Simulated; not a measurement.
**Dielectric response of RbMgF3 (001), MgF2 faces films**

How well do thin perovskite RbMgF3 (001), MgF2 faces films screen a perpendicular field?

Calculated with an electronic-structure code; plane-wave DFT, PBE, built-in PAW, in the first sound run; inputs show where later runs differ.

### 1. Starting point

The cell holds 13 atoms: 3 Mg, 8 F and 2 Rb. Cell: a = 4.060 Å, b = 4.060 Å, c = 26.120 Å, α = 90.0°, β = 90.0°, γ = 90.0°. It derives from RbMgF3 (perovskite RbMgF3). Vacuum lies along c.

### 2. Relaxing the slab, 13 atoms, units 2

The structure is relaxed first, because levels and dipoles at a surface follow the positions of the outer atoms.

input.yaml

```yaml
crystal:
  lattice:
    - [4.06, 0.0, 0.0]
    - [0.0, 4.06, 0.0]
    - [0.0, 0.0, 26.12]
  atoms:
    - { symbol: Mg, position: [0.5, 0.5, 0.3445635528] }
    - { symbol: F, position: [0.0, 0.5, 0.3445635528] }
    - { symbol: F, position: [0.5, 0.0, 0.3445635528] }
    - { symbol: Rb, position: [0.0, 0.0, 0.4222817764] }
    - { symbol: F, position: [0.5, 0.5, 0.4222817764] }
    - { symbol: Mg, position: [0.5, 0.5, 0.5] }
    - { symbol: F, position: [0.0, 0.5, 0.5] }
    - { symbol: F, position: [0.5, 0.0, 0.5] }
    - { symbol: Rb, position: [0.0, 0.0, 0.5777182236] }
    - { symbol: F, position: [0.5, 0.5, 0.5777182236] }
    - { symbol: Mg, position: [0.5, 0.5, 0.6554364472] }
    - { symbol: F, position: [0.0, 0.5, 0.6554364472] }
    - { symbol: F, position: [0.5, 0.0, 0.6554364472] }
kpoints:
  mp_grid: { grid: [6, 6, 1] }
hamiltonian:
  xc: pbe
scf:
  occupations: { method: fixed }
  convergence: { dr2_threshold: 1.0e-09 }
efield:
  axis: 3
  dipole_correction: true
  ramp_position: 0.97
  ramp_width: 0.06
relax:
  f_tol: 0.003
  max_steps: 100
output:
  eigenvalues: true
  write_potential: true
  write_density: true
  volumetric_format: npy
```

Run with:

```console
dft run input.yaml --threads 4 --pin off --max-ram 8192MiB --backend cpu --events-out ev --progress --plain --runs-dir out
```

Numbers of over 12 decimals in the logs are rounded to 6 here.

The program printed:

```text
Engine: dft, aarch64-unknown-linux-gnu
Pseudopotentials: kind: paw
Pseudopotential: Mg, paw, valence charge 10, recommended cutoff 420 eV (normal), Mg.paw
Pseudopotential: F, paw, valence charge 7, recommended cutoff 420 eV (normal), F.paw
Pseudopotential: Rb, paw, valence charge 9, recommended cutoff 420 eV (normal), Rb.paw
Functional definition: PBE
  parameter kappa = 0.804
  parameter beta = 0.066725
  exchange = pbe_x(kappa = kappa, mu = beta*pi^2/3)
  correlation = pbe_c(beta = beta)
Crystal: 13 atoms, lattice volume = 430.552 Å³
Basis set: ecut = 420 eV, 8439 PW (Γ), exchange–correlation on 60×60×360 points (8 copies of the dense FFT grid, shifted against one another)
Bands: 65, of which v1, the nominal top of the filled ones, is band 52 counted from 1 (51 counted from 0)
Symmetry: 8 space group operations
k-points: 10 of 36
Non-local potential: Mg, projectors of the file, l = 0: 3, l = 1: 2, l = 2: 1
Non-local potential: F, projectors of the file, l = 0: 2, l = 1: 2, l = 2: 1
Non-local potential: Rb, projectors of the file, l = 0: 3, l = 1: 2, l = 2: 2
PAW form: soft (Blöchl's): semilocal exchange-correlation on the pseudo side does not see the compensation charge
PAW one-centre angular grid: Mg, 110 points (default); XC on 64 Gauss nodes
PAW one-centre angular grid: F, 110 points (default); XC on 64 Gauss nodes
PAW one-centre angular grid: Rb, 110 points (default); XC on 64 Gauss nodes
Initial density: superposition of atomic densities (neutral atoms: chi_scale 0, normalization atom), corrected by the library's trained network
Initial wavefunctions: pseudopotential atomic-orbital guess
Functional: x = pbe(κ = 0.804, μ = 0.219515), c = pbe(β = 0.066725)
SCF iter   1: F=—  HF=-18792.383312 eV  |F-HF|=—  |Δ(HF+E_count)|=         —  Δρ=9.29e-4  dr2=1.10e-2  ethr=1.77e-3  p=-0.000 e·Å  D=-9.28e-14 V/Å  ΔV_dip=0.00 eV  dr2_dipole=7.59e-10  V_vac-E_F(+/−)=6.76/6.76 eV  ⟨swp⟩=5.5  Hψ=2316  notcnv=0  defer=102
efield: sawtooth ramp at fractional position 0.9700 (set: `efield.ramp_position`, or a place that a band, a saddle search or an elastic batch's reference lends), width 0.0600; the density the first Hamiltonian is built on has a dipole p = -0.000 e·Å; the dipole correction subtracts the counter field D = -9.28e-14 V/Å, which shifts the + side's vacuum level by +0.00 eV against the − side's; the planar-averaged density in the ramp window peaks in size at 1.5e-6 e/Å³
preconditioner: auto → Resta (q_TF=auto, 2.153 Å⁻¹)  ε∞=2.0  [insulator: Δε(μ)=5.448 eV  Ē_g=16.246 eV  n_scr=68 (ndim 8)  ℏωp=16.0 eV  f_vac=0.589  ε∞_Penn≈2.0  vacuum switching on, ρ_ref=1.9e-2 e/Å³]
SCF iter   2: F=—  HF=-18792.383758 eV  |F-HF|=—  |Δ(HF+E_count)|=   4.45e-4  Δρ=5.30e-4  dr2=1.40e-3  ethr=1.06e-5  p=-0.000 e·Å  D=-6.66e-6 V/Å  ΔV_dip=0.00 eV  dr2_dipole=2.81e-10  V_vac-E_F(+/−)=6.81/6.81 eV  ⟨swp⟩=3.7  Hψ=1254  notcnv=0  defer=110
density mixer auto → msr1: gapped (density of states about μ 0.00 of a free-electron gas's, 68 screened modes)
SCF iter   3: F=—  HF=-18792.383935 eV  |F-HF|=—  |Δ(HF+E_count)|=   1.77e-4  Δρ=2.80e-4  dr2=3.21e-4  ethr=1.34e-6  p=-0.000 e·Å  D=-1.00e-6 V/Å  ΔV_dip=0.00 eV  dr2_dipole=3.44e-12  V_vac-E_F(+/−)=6.81/6.81 eV  ⟨swp⟩=3.1  Hψ=1000  notcnv=0  defer=110
SCF iter   4: F=—  HF=-18792.383920 eV  |F-HF|=—  |Δ(HF+E_count)|=   1.47e-5  Δρ=9.25e-5  dr2=3.26e-5  ethr=3.09e-7  p=0.000 e·Å  D=8.07e-8 V/Å  ΔV_dip=-0.00 eV  dr2_dipole=1.17e-13  V_vac-E_F(+/−)=6.79/6.79 eV  ⟨swp⟩=2.3  Hψ=965  notcnv=0  defer=110
SCF iter   5: F=—  HF=-18792.383941 eV  |F-HF|=—  |Δ(HF+E_count)|=   2.07e-5  Δρ=2.03e-5  dr2=1.23e-6  ethr=3.14e-8  p=-0.000 e·Å  D=-3.05e-7 V/Å  ΔV_dip=0.00 eV  dr2_dipole=7.64e-13  V_vac-E_F(+/−)=6.78/6.78 eV  ⟨swp⟩=2.3  Hψ=1007  notcnv=0  defer=110
SCF iter   6: F=—  HF=-18792.384169 eV  |F-HF|=—  |Δ(HF+E_count)|=   2.28e-4  Δρ=5.63e-6  dr2=6.79e-8  ethr=1.18e-9  p=0.000 e·Å  D=1.94e-7 V/Å  ΔV_dip=-0.00 eV  dr2_dipole=3.99e-13  V_vac-E_F(+/−)=6.78/6.78 eV  ⟨swp⟩=2.0  Hψ=1016  notcnv=0  defer=109
SCF iter   7: F=—  HF=-18792.384169 eV  |F-HF|=—  |Δ(HF+E_count)|=   3.29e-9  Δρ=2.42e-6  dr2=1.52e-8  ethr=6.53e-11  p=0.000 e·Å  D=2.25e-8 V/Å  ΔV_dip=-0.00 eV  dr2_dipole=3.66e-15  V_vac-E_F(+/−)=6.78/6.78 eV  ⟨swp⟩=2.0  Hψ=971  notcnv=0  defer=110
SCF iter   8: F=-18792.384169 eV  HF=-18792.384169 eV  |F-HF|=2.73e-10  |Δ(HF+E_count)|=   2.06e-9  Δρ=4.32e-7  dr2=5.16e-10  ethr=1.00e-12  p=-0.000 e·Å  D=-1.69e-8 V/Å  ΔV_dip=0.00 eV  dr2_dipole=3.63e-15  V_vac-E_F(+/−)=6.78/6.78 eV  ⟨swp⟩=18.9  Hψ=5820  notcnv=0
SCF 1 converged in 8 iterations: F = -18792.384169 eV  dr2 = 5.16e-10
  greatest PAW one-centre occupation: 1.000 electrons in one spin orbital (limit 2), on the Mg atom at site 5 (counted from 0), in its partial waves of l = 0
relax step   1: F+E_penalty+E_count = -18792.38416925 eV  Δ(F+E_penalty+E_count) = +0.000e0 eV  max|allowed force component| = 9.727e-1 eV/Å  Δτ_max = 0.0000 Å  (8 SCF iters, accepted)
Initial density: handed on by an earlier stage of this run
Initial wavefunctions: those handed on with the density
iter 1 solved again at ethr=3.76e-4 eV; its pass at ethr=3.10e-3 eV (dr2=3.91e-1 eV) is discarded
SCF iter   1: F=—  HF=-18792.711980 eV  |F-HF|=—  |Δ(HF+E_count)|=         —  Δρ=7.18e-3  dr2=3.94e-1  ethr=3.76e-4  p=-0.000 e·Å  D=-1.69e-8 V/Å  ΔV_dip=0.00 eV  dr2_dipole=2.03e-16  V_vac-E_F(+/−)=6.60/6.60 eV  ⟨swp⟩=1.0  Hψ=2340  notcnv=0  defer=94
efield: sawtooth ramp at fractional position 0.9700 (set: `efield.ramp_position`, or a place that a band, a saddle search or an elastic batch's reference lends), width 0.0600; the density the first Hamiltonian is built on has a dipole p = -0.000 e·Å; the dipole correction subtracts the counter field D = -1.69e-8 V/Å, which shifts the + side's vacuum level by +0.00 eV against the − side's; the planar-averaged density in the ramp window peaks in size at 1.6e-6 e/Å³
preconditioner: auto → Resta (q_TF=auto, 2.153 Å⁻¹)  ε∞=2.0  [insulator: Δε(μ)=5.328 eV  Ē_g=16.204 eV  n_scr=68 (ndim 8)  ℏωp=16.0 eV  f_vac=0.580  ε∞_Penn≈2.0  vacuum switching on, ρ_ref=1.9e-2 e/Å³]
SCF iter   2: F=—  HF=-18792.578046 eV  |F-HF|=—  |Δ(HF+E_count)|=   1.34e-1  Δρ=3.05e-3  dr2=6.36e-2  ethr=3.76e-4  p=-0.000 e·Å  D=-1.99e-8 V/Å  ΔV_dip=0.00 eV  dr2_dipole=2.93e-15  V_vac-E_F(+/−)=7.17/7.17 eV  ⟨swp⟩=2.3  Hψ=836  notcnv=0  defer=109  κ⁻¹=1.0e0(r=1)
density mixer auto → broyden: gapped, where msr1 would fit the directions that read negative (density of states about μ 0.00 of a free-electron gas's, 68 screened modes)
[...]
SCF iter   8: F=-18792.563337 eV  HF=-18792.563337 eV  |F-HF|=8.95e-10  |Δ(HF+E_count)|=   1.88e-8  Δρ=7.38e-7  dr2=9.36e-10  ethr=1.00e-12  p=-0.000 e·Å  D=-2.19e-8 V/Å  ΔV_dip=0.00 eV  dr2_dipole=1.03e-15  V_vac-E_F(+/−)=7.49/7.49 eV  ⟨swp⟩=17.7  Hψ=5525  notcnv=0
SCF 3 converged in 8 iterations: F = -18792.563337 eV  dr2 = 9.36e-10
relax step   3: F+E_penalty+E_count = -18792.56333658 eV  Δ(F+E_penalty+E_count) = -7.734e-3 eV  max|allowed force component| = 1.927e-1 eV/Å  Δτ_max = 0.0792 Å  (8 SCF iters, accepted)
[...]
relax step   4: F+E_penalty+E_count = -18792.57344196 eV  Δ(F+E_penalty+E_count) = -1.011e-2 eV  max|allowed force component| = 1.348e-1 eV/Å  Δτ_max = 0.0356 Å  (8 SCF iters, accepted)
[...]
relax step   5: F+E_penalty+E_count = -18792.57563122 eV  Δ(F+E_penalty+E_count) = -2.189e-3 eV  max|allowed force component| = 1.515e-2 eV/Å  Δτ_max = 0.0174 Å  (7 SCF iters, accepted)
[...]
relax step   6: F+E_penalty+E_count = -18792.57570867 eV  Δ(F+E_penalty+E_count) = -7.745e-5 eV  max|allowed force component| = 5.410e-3 eV/Å  Δτ_max = 0.0033 Å  (6 SCF iters, accepted)
SCF iter   1: F=—  HF=-18792.575488 eV  |F-HF|=—  |Δ(HF+E_count)|=         —  Δρ=9.92e-5  dr2=4.08e-5  ethr=3.92e-7  p=0.000 e·Å  D=1.39e-8 V/Å  ΔV_dip=-0.00 eV  dr2_dipole=7.45e-16  V_vac-E_F(+/−)=7.46/7.46 eV  ⟨swp⟩=2.7  Hψ=1218  notcnv=0  defer=110
efield: sawtooth ramp at fractional position 0.9700 (set: `efield.ramp_position`, or a place that a band, a saddle search or an elastic batch's reference lends), width 0.0600; the density the first Hamiltonian is built on has a dipole p = 0.000 e·Å; the dipole correction subtracts the counter field D = 1.39e-8 V/Å, which shifts the + side's vacuum level by -0.00 eV against the − side's; the planar-averaged density in the ramp window peaks in size at 6.0e-7 e/Å³
preconditioner: auto → Resta (q_TF=auto, 2.153 Å⁻¹)  ε∞=1.9  [insulator: Δε(μ)=5.942 eV  Ē_g=16.705 eV  n_scr=68 (ndim 8)  ℏωp=16.0 eV  f_vac=0.579  ε∞_Penn≈1.9  vacuum switching on, ρ_ref=2.0e-2 e/Å³]
SCF iter   2: F=—  HF=-18792.575467 eV  |F-HF|=—  |Δ(HF+E_count)|=   2.10e-5  Δρ=4.76e-5  dr2=8.08e-6  ethr=3.92e-8  p=0.000 e·Å  D=6.94e-9 V/Å  ΔV_dip=-0.00 eV  dr2_dipole=6.27e-15  V_vac-E_F(+/−)=7.46/7.46 eV  ⟨swp⟩=2.0  Hψ=935  notcnv=0  defer=88  κ⁻¹=1.0e0(r=1)
density mixer auto → broyden: gapped, where msr1 would fit the directions that read negative (density of states about μ 0.00 of a free-electron gas's, 68 screened modes)
SCF iter   3: F=—  HF=-18792.575720 eV  |F-HF|=—  |Δ(HF+E_count)|=   2.53e-4  Δρ=1.12e-5  dr2=2.86e-7  ethr=7.77e-9  p=0.000 e·Å  D=4.04e-8 V/Å  ΔV_dip=-0.00 eV  dr2_dipole=1.46e-14  V_vac-E_F(+/−)=7.46/7.46 eV  ⟨swp⟩=2.0  Hψ=813  notcnv=0  defer=76  κ⁻¹=1.2e-2(r=2)
SCF iter   4: F=—  HF=-18792.575720 eV  |F-HF|=—  |Δ(HF+E_count)|=   8.54e-8  Δρ=3.01e-6  dr2=2.62e-8  ethr=2.75e-10  p=-0.000 e·Å  D=-7.21e-9 V/Å  ΔV_dip=0.00 eV  dr2_dipole=1.03e-14  V_vac-E_F(+/−)=7.46/7.46 eV  ⟨swp⟩=2.0  Hψ=922  notcnv=0  defer=80  κ⁻¹=5.2e-3(r=3)
SCF iter   5: F=-18792.575720 eV  HF=-18792.575720 eV  |F-HF|=1.01e-9  |Δ(HF+E_count)|=   6.83e-9  Δρ=8.19e-7  dr2=8.37e-10  ethr=1.00e-12  p=0.000 e·Å  D=1.02e-8 V/Å  ΔV_dip=-0.00 eV  dr2_dipole=1.40e-15  V_vac-E_F(+/−)=7.46/7.46 eV  ⟨swp⟩=12.5  Hψ=4938  notcnv=0
SCF 7 converged in 5 iterations: F = -18792.575720 eV  dr2 = 8.37e-10
relax step   7: F+E_penalty+E_count = -18792.57572037 eV  Δ(F+E_penalty+E_count) = -1.171e-5 eV  max|allowed force component| = 1.010e-3 eV/Å  Δτ_max = 0.0020 Å  (5 SCF iters, accepted)
WARN: The output density's exchange-correlation potential varies sharply where the density is thin. Do not read a vacuum level from v_tot or v_xc, or from such a field of the output density. On a cell that repeats whose density bears no net charge and no dipole along the vacuum's axis use v_es (v_loc + v_h of the components); under efield.dipole_correction with no amplitude use v_es + v_field, which holds any externa [...]
SCF converged after 5 iterations
Stability not checked: this state was not tested for a lower state beside it, because the mixer in use, unlike msr1, does not test its closes by its own steps (another_mixer; see scf.mixing.algorithm and scf.lower_state_search)
Free energy (F): -18792.575720 eV
Harris-Foulkes:  -18792.575720 eV  (|F-HF|=1.01e-9)
Internal energy: -18792.575720 eV  (E = F + TS)
E sigma→0 (E₀):  -18792.575720 eV
Fermi energy:    -3.172707 eV
Dipole field:    D = -0.000000 V/Å  (p = -0.000000 e·Å, saw-weighted, corrected)
Work function:   Φ+ = 7.4568 eV   Φ− = 7.4567 eV
Levels:          The Fermi level and band energies are counted from a zero that moves with the ramp; work functions are not
--- Per-component energies (eV) ---
  E_band       = -2024.758147
  E_kinetic    = 2276.518025
  E_local      = -100578.942684  (includes V_loc(G=0)·N_el)
  E_nonlocal   = 1218.556015
  E_hartree    = 48480.548637
  E_xc         = -993.839828
  E_vxc        = -1213.565090  (∫ρ·V_xc dr)
  E_paw        = -7718.675536  (= ΣΔE_a)
  E_vpaw       = -688.440197  (= ΣTr[D̂ρ^β])
  E_aug_tail   = 0.016731  (compensation charges beyond the density's cutoff)
  E_efield     = 0.000000  (sawtooth field / dipole correction)
  E_vefield    = 0.000000  (∫n·V_field dr)
  E_ewald      = 38523.242919
  E_smearing   = -0.000000  (= −TS)
  E_closure    = 0.000000  (closes the sum)
  Σ components = -18792.575720   (vs F -18792.575720, Δ=0.00e0)
--- Forces (eV/Å), atoms counted from 1 ---
  atom   1  Mg    -0.00000000    -0.00000000    -0.00101012
  atom   2  F      0.00000000    -0.00000000     0.00071742
  atom   3  F     -0.00000000     0.00000000     0.00071742
  atom   4  Rb    -0.00000000     0.00000000    -0.00050793
  atom   5  F     -0.00000000    -0.00000000    -0.00020131
  atom   6  Mg     0.00000000     0.00000000     0.00000002
  atom   7  F      0.00000000     0.00000000     0.00000003
  atom   8  F      0.00000000     0.00000000     0.00000003
  atom   9  Rb     0.00000000     0.00000000     0.00050790
  atom  10  F      0.00000000     0.00000000     0.00020124
  atom  11  Mg     0.00000000     0.00000000     0.00101007
  atom  12  F     -0.00000000     0.00000000    -0.00071737
  atom  13  F      0.00000000    -0.00000000    -0.00071737
  max |Σ_I F_I| component: 2.54e-8 eV/Å
--- Band table (eV; the first three rows and the last of 10) ---
  k-point 0: bands = [... 48 lower, -3.6353, -3.6353, -3.6282, -3.6282, 2.7714, 2.9222, 4.0863, 4.5218, ... 9 higher]
  k-point 1: bands = [... 48 lower, -3.7538, -3.7194, -3.7137, -3.7049, 3.1304, 3.2246, 4.4215, 4.7910, ... 9 higher]
  k-point 2: bands = [... 48 lower, -3.8914, -3.8785, -3.8732, -3.8702, 3.9851, 4.0117, 5.3230, 5.5767, ... 9 higher]
  k-point 9: bands = [... 48 lower, -3.8514, -3.6645, -3.1727, -3.1727, 6.0450, 6.0697, 6.3052, 6.4576, ... 9 higher]
--- Relaxed structure (7 steps of the walk, 7 accepted, 0 SCFs on fresh bases) ---
  F+E_penalty+E_count = -18792.57572037 eV   max|allowed force component| = 1.010e-3 eV/Å
  atoms:
    - { symbol: Mg, position: [0.500000, 0.500000, 0.343316] }
    - { symbol: F, position: [-8.488422871951284e-18, 0.500000, 0.337773] }
    - { symbol: F, position: [0.500000, 0, 0.337773] }
    - { symbol: Rb, position: [-5.5641979748173546e-18, 0, 0.417830] }
    - { symbol: F, position: [0.500000, 0.500000, 0.420401] }
    - { symbol: Mg, position: [0.500000, 0.500000, 0.500000] }
    - { symbol: F, position: [0, 0.500000, 0.500000] }
    - { symbol: F, position: [0.500000, 0, 0.500000] }
    - { symbol: Rb, position: [5.5641973008098486e-18, 0, 0.582170] }
    - { symbol: F, position: [0.500000, 0.500000, 0.579599] }
    - { symbol: Mg, position: [0.500000, 0.500000, 0.656684] }
    - { symbol: F, position: [8.48842291317008e-18, 0.500000, 0.662227] }
    - { symbol: F, position: [0.500000, 0, 0.662227] }
```

The job ended after 54 s (4 threads of Arm Neoverse V1, shared host; peak memory 0.98 GiB; 3.5 min of CPU time).

The steps of the relaxation:

```csv
step,energy less that of the first step (eV),largest force component (eV/Å)
1,0.0000,0.9727
2,-0.1714,0.3694
3,-0.1792,0.1927
4,-0.1893,0.1348
5,-0.1915,0.0152
6,-0.1915,0.0054
7,-0.1916,0.0010
```

Forces are held to the 8 operations that the run works with; a distortion that breaks them can't arise in this run.

The atoms that moved most (Å):

```csv
atom,dx,dy,dz,length
F13,0.000,0.000,0.177,0.177
F12,0.000,0.000,0.177,0.177
F2,0.000,0.000,-0.177,0.177
F3,0.000,0.000,-0.177,0.177
Rb4,0.000,0.000,-0.116,0.116
Rb9,0.000,0.000,0.116,0.116
F10,0.000,0.000,0.049,0.049
F5,0.000,0.000,-0.049,0.049
```

The relaxed structure:

```cif
data_structure
_symmetry_space_group_name_H-M 'P 1'
_symmetry_Int_Tables_number 1
_cell_length_a 4.0600
_cell_length_b 4.0600
_cell_length_c 26.1200
_cell_angle_alpha 90.000
_cell_angle_beta 90.000
_cell_angle_gamma 90.000
_cell_volume 430.55
loop_
_atom_site_label
_atom_site_type_symbol
_atom_site_fract_x
_atom_site_fract_y
_atom_site_fract_z
_atom_site_occupancy
Mg1 Mg 0.50000 0.50000 0.34332 1
F2 F 0.00000 0.50000 0.33777 1
F3 F 0.50000 0.00000 0.33777 1
Rb4 Rb 0.00000 0.00000 0.41783 1
F5 F 0.50000 0.50000 0.42040 1
Mg6 Mg 0.50000 0.50000 0.50000 1
F7 F 0.00000 0.50000 0.50000 1
F8 F 0.50000 0.00000 0.50000 1
Rb9 Rb 0.00000 0.00000 0.58217 1
F10 F 0.50000 0.50000 0.57960 1
Mg11 Mg 0.50000 0.50000 0.65668 1
F12 F 0.00000 0.50000 0.66223 1
F13 F 0.50000 0.00000 0.66223 1
```

This step gave:

```
gap on the k-mesh             : 5.944 eV
dipole along the normal       : -5.73e-8 e·Å
ionisation energy, upper face : 7.457 eV
electron affinity, upper face : 1.513 eV
```

Running mean over 4.06 Å of the planar mean; the ramp of the sawtooth is left out. Electron's electrostatic potential energy less the highest filled level against z:

z (Å), electron's electrostatic potential energy less the highest filled level (eV) and a bar from the least value:
```
      3.5       7.46 ##############################
      4.0       7.46 ##############################
      4.5       7.46 ##############################
      5.0       7.45 ##############################
      5.5       7.44 ##############################
      6.0       7.35 ##############################
      6.5       6.74 ############################
      7.0       5.14 ######################
      7.5       3.97 ##################
      8.0       3.48 #################
      8.5       2.61 ##############
      9.0       0.65 #######
      9.5      -0.90 ##
     10.0      -1.35 #
     10.5      -1.34 #
     11.0      -1.24 #
     11.5      -1.48 
     12.0      -1.53 
     12.5      -1.23 #
     13.0      -0.77 ###
     13.5      -1.09 ##
     14.0      -1.49 
     14.5      -1.54 
     15.0      -1.27 #
     15.5      -1.29 #
     16.0      -1.39 #
     16.5      -1.07 ##
     17.0       0.16 ######
     17.5       2.21 #############
     18.0       3.35 ################
     18.5       3.83 ##################
     19.0       4.75 #####################
     19.5       6.42 ###########################
     20.0       7.29 #############################
     20.5       7.43 ##############################
     21.0       7.45 ##############################
     21.5       7.46 ##############################
     22.0       7.46 ##############################
     22.5       7.46 ##############################
     23.0       7.46 ##############################
```

The relaxation took 7 steps and lowered the energy by 0.19 eV; the largest force on the free atoms ends at 0.0010 eV/Å.

The gap is 5.94 eV, with the valence edge 7.46 eV and the conduction edge 1.51 eV under the upper vacuum level.

[end of part 1 of 5]

[Logs are printed without paths, hosts, clocks, repeated set-up lines and the standing remarks that a program may print on its own settings, such as how far it seeks lower states.]

[Hosts, paths, dates, database ids (printed as entryN), source tags and the programs' standing remarks are cut or masked in the printed files.]

[Maps of the electrostatic potential energy from the program leave out the sawtooth potential of an applied field or a dipole correction, so their vacuum need not be flat; planar profiles and work functions include it.]
